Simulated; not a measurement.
## SiTe2 monolayer (1T): vibrational entropy S against temperature, fitted and tested on a withheld row

System: SiTe2 monolayer (1T), 1 Si and 2 Te in the cell. Cell as run: a = 3.714, b = 3.714, c = 30.424 Å, angles 90.0, 90.0, 120.0°, 3 atoms. From the study “SiTe2 monolayer (1T): phonons and vibrational spectra”.

Method: DFT LDA, scalar-relativistic, plane waves, PAW; PAW set soft_1. Settings shared by all rows: cutoff 420 eV, 18×18×1 k-mesh, 6×6×1 q-mesh, Methfessel-Paxton occupations, smearing width 0.2 eV, PAW set soft 1. Values taken over the cell's volume include its vacuum. The program's warnings: eigensolver not converged and symmetry narrowed by fft grid. In a sheet or slab the interpolated bending branch near Γ is rough, since the rotational sum rule isn't imposed. Spin-orbit coupling is left out, which can matter for the heavy elements here. A phonon run warned that its eigensolver left some bands unconverged in a pass. The starting cell was built on a prototype and not taken from a measurement. These are harmonic frequencies at zero temperature: anharmonic shifts, linewidths and thermal expansion are left out.

Harmonic thermodynamic functions per atom, from the density of states. Interpolated from a 6×6×1 q mesh.

Computed values, one withheld:

```tsv
temperature (K)	vibrational entropy S (J/mol-atom/K)
0	0.00
100	16.93
200	30.87
300	40.21
400	47.10
500	?
600	57.00
700	60.80
800	64.10
900	67.02
1000	69.63
```

Q: What vibrational entropy S should the row at temperature = 500 K hold? Fit a suitable law to the other rows.

**Law.** At high temperature the harmonic entropy is S = 3R [ln(T/θ₀) + 1] + b/T², with kθ₀ the geometric mean of ħω, so S − 3R ln T is a straight line in 1/T² (3R = 24.943 J/(mol K), T in K). Only rows from 300 K up are used. In symbols, S − 3R ln T = c0 + c1 (10⁴/T²), with vibrational entropy S in J/mol-atom/K.

**Fit.** Least squares on 7 rows: the means are 0.0371096 for 10⁴/T² and -102.506 for S − 3R ln T; the sums about the means are Sxx = 0.00829651 and Sxy = 0.0501156. So c1 = Sxy/Sxx = 6.0406 and c0 = -102.506 − c1 × 0.0371096 = -102.73.

```tsv
temperature (K)	10⁴/T²	S − 3R ln T	computed	fit	computed − fit
300	0.11111	-102.0617	40.21	40.213	-0.003
400	0.0625	-102.3475	47.10	47.095	0.005
600	0.027778	-102.5612	57.00	56.999	0.001
700	0.020408	-102.6062	60.80	60.799	0.001
800	0.015625	-102.6369	64.10	64.101	-0.001
900	0.012346	-102.6549	67.02	67.019	0.001
1000	0.01	-102.6729	69.63	69.633	-0.003
```

The intercept is 3R (1 − ln θ₀), so θ₀ = exp(1 − c0/3R) = 167 K, or 116 cm⁻¹.

**Prediction.** At temperature = 500 K, 10⁴/T² = 0.04, the fit gives S − 3R ln T = -102.4884, so the law predicts 52.525 J/mol-atom/K. The computed value is 52.53 J/mol-atom/K, within one unit of its last digit of the prediction. The row lies between fitted rows, so this is an interpolation.

Cost of the run (DFPT phonons, LDA, SiTe2, 3 atoms, k-mesh 18×18×1, cutoff 420 eV, q-mesh 6×6×1): 18 min of wall time on 8 threads of Arm Neoverse V1, shared host.

[Logs are printed without paths, hosts, clocks, repeated set-up lines and the standing remarks that a program may print on its own settings, such as how far it seeks lower states.]

[Hosts, paths, dates, database ids (printed as entryN), source tags and the programs' standing remarks are cut or masked in the printed files.]
